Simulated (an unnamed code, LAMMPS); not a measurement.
# Molecular dynamics of glassy 75SiO2-6MgO-12SrO-6Li2O (mol %) (135 atoms), part 2 of 2

How do the atoms of glassy 75SiO2-6MgO-12SrO-6Li2O (mol %) (135 atoms) move, and what local order do they keep?

unnamed code; Kohn-Sham DFT, PBEsol, PAW (set soft_2), plane waves.

The cell: 36 Si, 3 Mg, 6 Sr, 6 Li and 84 O. The quench rate of 50 K/ps far exceeds what a furnace or splat quench reaches. The starting topology of bonds comes from the classical model. The Brillouin zone is sampled at Γ only, in a cell whose shortest periodic width is 12 Å.

So far, density (g/cm³): step 5 (distances and neighbours late in the run) 2.73.

### Step 6. Single point at the last frame

The last frame is solved again with fuller output, to read the electronic structure of a thermally displaced geometry.

Contents of input.yaml:

```yaml
crystal:
  lattice:
    - [12.21205, 0.0, 0.0]
    - [0.0, 12.21205, 0.0]
    - [0.0, 0.0, 12.21205]
  atoms:
    - { symbol: Si, position: [0.35695, 0.52719, 0.73957] }
    - { symbol: Si, position: [0.60524, 0.28167, 0.09114] }
    - { symbol: Si, position: [0.31671, 0.76615, 0.79909] }
    - { symbol: Si, position: [4.0e-05, 0.76249, 0.25407] }
    - { symbol: Si, position: [0.42385, 0.87042, 0.01212] }
    - { symbol: Si, position: [0.44864, 0.24908, 0.64692] }
    - { symbol: Si, position: [0.83011, 0.15112, 0.06963] }
    - { symbol: Si, position: [0.42608, 0.34696, 0.26178] }
    - { symbol: Si, position: [0.49765, 0.06571, 0.50819] }
    - { symbol: Si, position: [0.99673, 0.56612, 0.59328] }
    - { symbol: Si, position: [0.20609, 0.35391, 0.86673] }
    - { symbol: Si, position: [0.91605, 0.08358, 0.84815] }
    - { symbol: Si, position: [0.69321, 0.51886, 0.15544] }
    - { symbol: Si, position: [0.60888, 0.56702, 0.77608] }
    - { symbol: Si, position: [0.15252, 0.88634, 0.65188] }
    - { symbol: Si, position: [0.59944, 0.23459, 0.8512] }
    - { symbol: Si, position: [0.36432, 0.58504, 0.16705] }
    - { symbol: Si, position: [0.13103, 0.04443, 0.2301] }
    - { symbol: Si, position: [0.30209, 0.54001, 0.49791] }
    - { symbol: Si, position: [0.89131, 0.92315, 0.66269] }
    - { symbol: Si, position: [0.5509, 0.65559, 0.01646] }
    - { symbol: Si, position: [0.9976, 0.27917, 0.71093] }
    - { symbol: Si, position: [0.9377, 0.52245, 0.20677] }
    - { symbol: Si, position: [0.13058, 0.98456, 0.96368] }
    - { symbol: Si, position: [0.64812, 0.98432, 0.32904] }
    - { symbol: Si, position: [0.18184, 0.29069, 0.26069] }
    - { symbol: Si, position: [0.59726, 0.96807, 0.87704] }
    - { symbol: Si, position: [0.98842, 0.36065, 0.41421] }
    - { symbol: Si, position: [0.88626, 0.99714, 0.24906] }
    - { symbol: Si, position: [0.77521, 0.68918, 0.61745] }
    - { symbol: Si, position: [0.51801, 0.42088, 0.48092] }
    - { symbol: Si, position: [0.02172, 0.76651, 0.99765] }
    [... 97 atom lines left out ...]
    - { symbol: O, position: [0.68848, 0.92555, 0.95254] }
    - { symbol: O, position: [0.94819, 0.63821, 0.26872] }
    - { symbol: O, position: [0.03442, 0.0516, 0.90017] }
    - { symbol: O, position: [0.64218, 0.42875, 0.51734] }
    - { symbol: O, position: [0.63908, 0.41176, 0.09287] }
    - { symbol: O, position: [0.30537, 0.57084, 0.62884] }
kpoints:
  mp_grid: { grid: [1, 1, 1] }
hamiltonian:
  xc: pbesol
scf:
  occupations: { method: fixed }
output:
  forces: true
  stress: true
  populations: true
  dos:
    method: { smearing: { sigma: 0.1 } }
    de: 0.1
    projected: { site_lists: { Li: [Li], Mg: [Mg], O: [O], Si: [Si], Sr: [Sr] } }
  eigenvalues: true
  write_density: true
  write_potential: true
  volumetric_format: npy
  elf: true
```

Launch:

```
$ dft run input.yaml --threads 4 --pin off --max-ram 8192MiB --backend cpu --events-out ev --progress --plain --runs-dir out
```

Run time: 52 s. Hardware: 4 threads of Arm Neoverse V1, shared host; peak memory 2.8 GiB; 3.3 min of CPU time.

The run gave:

| Item | Value |
| --- | --- |
| free energy | -97541.3522 eV |
| free energy per atom | -722.5285 eV/atom |
| SCF cycles | 10 |
| pressure | -1.004 GPa |
| r.m.s. force component | 1.139 eV/Å |
| longest force | 5.032 eV/Å |
| Fermi energy | 4.564 eV |
| gap (highest filled to lowest empty level) | 2.773 eV |
| spilling of the projection | 0.01318 |

Length of the force by element:

```
element  coordination  atoms  mean length of the force (eV/Å)  spread   least   most
     Li           all      6                            0.639   0.324   0.280   1.17
     Mg           all      3                            0.766   0.132   0.609  0.930
      O           all     84                             1.65   0.883  0.0464   4.49
     Si           all     36                             2.26    1.06   0.476   5.03
     Sr           all      6                            0.666   0.162   0.462  0.919
```

Löwdin charges by element (they lack the spilled electrons, 0.074 e an atom on average):

```
element  coordination  atoms  mean charge (e)  spread  least    most
     Li           all      6            0.787  0.0081  0.776   0.799
     Mg           all      3             1.64  0.0097   1.63    1.65
      O           all     84           -0.845  0.0901  -1.04  -0.746
     Si           all     36             1.68  0.0518   1.50    1.76
     Sr           all      6             1.81  0.0133   1.78    1.82
```

States in the cell by windows of 1 eV, zero at the Fermi level; the larger projections on atomic orbitals stand beside the total:

```
from (eV)  to (eV)  total   O p  Si p
      -14      -12    0.0   0.0   0.0
      -12      -11    2.2   1.5   0.1
      -11      -10   14.5   9.6   0.8
      -10       -9   17.8  12.1   1.5
       -9       -8   25.8  18.4   3.4
       -8       -7   38.4  29.2   7.2
       -7       -6   23.9  18.5   4.2
       -6       -5   57.6  46.8   5.7
       -5       -4   82.6  72.0   5.0
       -4       -3   91.9  84.4   3.0
       -3       -2   85.3  80.4   1.8
       -2       -1   55.6  52.8   1.1
       -1        0    7.8   7.3   0.3
        0        1    0.6   0.6   0.0
        1        2    0.0   0.0   0.0
        2        3    2.0   0.1   0.1
        3        4    3.3   0.3   0.3
        4        5   21.3   2.1   3.8
```

With fixed occupations the program's Fermi level is the highest filled level; weight inside the gap is the broadening of levels at its edges.

Between -26 and -14 eV lie 204 more states.

The stored curve holds about 708 of the 756 electrons; the rest, give or take the few that broadening carries across the Fermi level, lie in deeper levels below its range.

The levels nearest the highest filled one (over half full), pooled over k-points and spins:

```
level less the highest filled one (eV)  occupation
                                 -1.06           2
                                 -1.02           2
                                -0.892           2
                                -0.580           2
                                -0.310           2
                                     0           2
                                  2.77           0
                                  3.75           0
                                  4.01           0
                                  4.22           0
                                  4.24           0
                                  4.37           0
```

Valence density in the bc plane at fractional x = 0.235, with atoms of Mg and Sr and Li and O within 0.2 Å of it. It is the smooth field of the valence electrons, not physical close to the nuclei.

Ten steps, logarithmic in the rise over the least value, from '0' (0 e/Å³) to '9' (16 e/Å³), each cell a mean:
```
4542101122111233310000000000000013
7763112454322233210000000000000025
6753112565421222100001000000000024
3322212344322332100122211111100001
0148861111123455311123221244420000
1149971000012455311112111356531001
3324521000001233210000001245431123
6531111100000000011111000112211235
6531001100000000012321000000111235
2222221000000000012221000001222112
1245543100000122211111110012443100
1356554100002455432123432123453100
0245553100013677532236764212221000
0123331000002466421135764210000000
1100000000000122100012332100000011
5310000011210000000000000000000135
7521000123321000000000000000001357
6421111123321100000000000011000246
2211122222222110000000000266300012
0001122211123321012333100256200000
0000011000122321124676310000000000
0000000000001111124776310000000000
0000000000000011123443200000000000
1110000000000112211110000000000001
```
Columns run along b (12.2 Å), rows up along c (12.2 Å). Atoms in or near the plane, at fractional coordinates: Mg at (0.12, 0.78), Sr at (0.12, 0.51), Li at (0.79, 0.20), O at (0.59, 0.11), O at (0.03, 0.92), O at (0.99, 0.30), O at (0.43, 0.47).

ELF in the bc plane at fractional x = 0.235, with atoms of Mg and Sr and Li and O within 0.2 Å of it. It is the smooth field of the valence electrons, not physical close to the nuclei.

Values in units of 1e-1, 13 rows by 16 columns, each cell a mean:
```
6.8 6.4 1.3 6.3 6.5 3.0 5.6 7.3 3.0 0.2 0.2 0.1 0.4 0.3 0.6 6.0
7.2 5.6 1.9 7.5 7.7 3.3 3.1 2.7 0.7 2.7 4.1 1.0 1.2 0.8 0.5 5.5
1.8 2.7 2.7 2.3 2.8 2.9 7.7 7.3 1.9 4.6 6.2 2.5 6.8 6.7 1.8 0.9
6.3 2.5 1.8 1.5 0.5 1.7 6.6 5.3 1.3 1.5 1.3 2.3 7.2 6.8 2.5 5.0
8.0 3.5 1.2 3.0 0.9 0.1 0.5 0.5 4.2 6.6 2.4 0.3 1.5 2.5 2.7 7.1
3.1 5.6 5.9 1.7 0.2 0.8 2.9 3.2 2.9 3.2 1.6 1.0 3.0 7.1 4.9 1.8
4.2 6.9 7.1 4.6 0.2 4.5 7.6 6.9 4.9 4.8 6.9 6.3 3.2 7.4 6.7 0.8
1.8 3.8 4.5 1.1 0.3 1.9 6.9 7.2 3.4 4.8 7.4 6.5 1.5 1.2 0.9 1.9
7.5 2.9 0.3 1.2 3.8 2.6 0.8 1.4 0.5 0.9 2.2 1.0 0.5 0.3 4.0 7.8
7.1 2.6 2.7 2.6 4.9 4.0 1.3 0.3 0.2 0.5 0.3 0.2 2.5 1.2 4.0 7.2
2.0 1.7 6.3 4.6 1.5 4.6 5.8 1.7 3.0 6.1 4.0 0.6 6.8 3.2 0.4 1.3
1.3 0.4 1.4 1.3 0.7 4.5 4.8 2.2 6.6 6.3 7.8 1.8 0.1 0.2 0.4 0.6
1.9 1.0 0.2 0.6 0.9 0.4 2.2 3.8 2.9 5.5 4.5 0.6 0.1 0.1 0.2 1.0
```
Columns run along b (12.2 Å), rows up along c (12.2 Å). Atoms in or near the plane, at fractional coordinates: Mg at (0.12, 0.78), Sr at (0.12, 0.51), Li at (0.79, 0.20), O at (0.59, 0.11), O at (0.03, 0.92), O at (0.99, 0.30), O at (0.43, 0.47).

Mean Löwdin charges: Li +0.79, Mg +1.64, O -0.85, Si +1.68, Sr +1.81 e (they miss 1.3 % of the electrons, so they add up to more than the cell's charge).

Local excerpt of 9 atoms (numbers count through the whole input) about Si7, which bears the longest force; x, y, z are measured from there.

```
atom      x      y      z  distance (Å)  bonds  Löwdin charge (e)     Fx     Fy  Fz (eV/Å)
 Si7   0.00   0.00   0.00          0.00      4               1.68   2.45   2.22       3.79
 O59   0.11  -0.42  -1.49          1.55      2              -0.77  -0.62  -0.61      -3.21
O127   1.15   1.01   0.50          1.61      2              -0.93  -0.80  -0.26      -1.15
 O83  -1.48   0.59   0.35          1.63      2              -0.77  -1.21  -0.09       0.43
 O64   0.24  -1.48   0.79          1.70      3              -0.82  -2.04   0.66      -3.95
Si29   0.69  -1.88   2.19          2.97      4               1.73  -1.25  -0.75       3.51
Si12   1.05  -0.82  -2.70          3.02      4               1.75   1.79  -1.05       0.56
Li50   1.72   2.45  -0.75          3.09      3               0.79  -0.99  -0.57       0.26
 Si2  -2.75   1.59   0.26          3.19      4               1.74   1.57   1.49       1.98
```

The column of bonds counts only the pairs O-Si within 2.12 Å, O-Li within 2.52 Å, O-Sr within 3.05 Å, O-Mg within 2.42 Å; other neighbours, such as metal atoms beside each other in a compound, aren't counted, and periodic images can show an atom twice.

### Step 7. Outcome

| Item | Value |
| --- | --- |
| mean temperature, second half | 502.5 K |
| temperature swing, second half | 31.7 K |
| mean pressure, second half | -1.609 GPa |
| slope of the conserved energy against time, by least squares | -0.2762 meV/atom/ps |
| free energy per atom | -722.5285 eV/atom |
| pressure | -1.004 GPa |
| r.m.s. force component | 1.139 eV/Å |
| gap (highest filled to lowest empty level) | 2.773 eV |
| wall time of the 3 DFT runs | 40 min |

What this shows: Over the second half of 136 fs the temperature averages 503 K with swings of 32 K r.m.s. The conserved energy stays within 0.17 meV/atom, peak to peak. The mean temperature of 503 K lies well off the 400 K of the input, so the thermostat hasn't yet brought the run to equilibrium. The run spans 0.14 ps, too short for its means to be equilibrium values. 71 % of the oxygens bridge two formers (Si) and 29 % are non-bridging. Between filled and empty levels lie 2.77 eV (at Γ alone); a semilocal functional tends to put such gaps too low. In a disordered cell it changes from sample to sample, and tail or defect levels can set it.

What to keep in mind: The pressure of a single frame lacks the kinetic term, about 0.51 GPa here.

[Logs are printed without paths, hosts, clocks, repeated set-up lines and the standing remarks that a program may print on its own settings, such as how far it seeks lower states.]

[Hosts, paths, dates, database ids (printed as entryN), source tags and the programs' standing remarks are cut or masked in the printed files.]
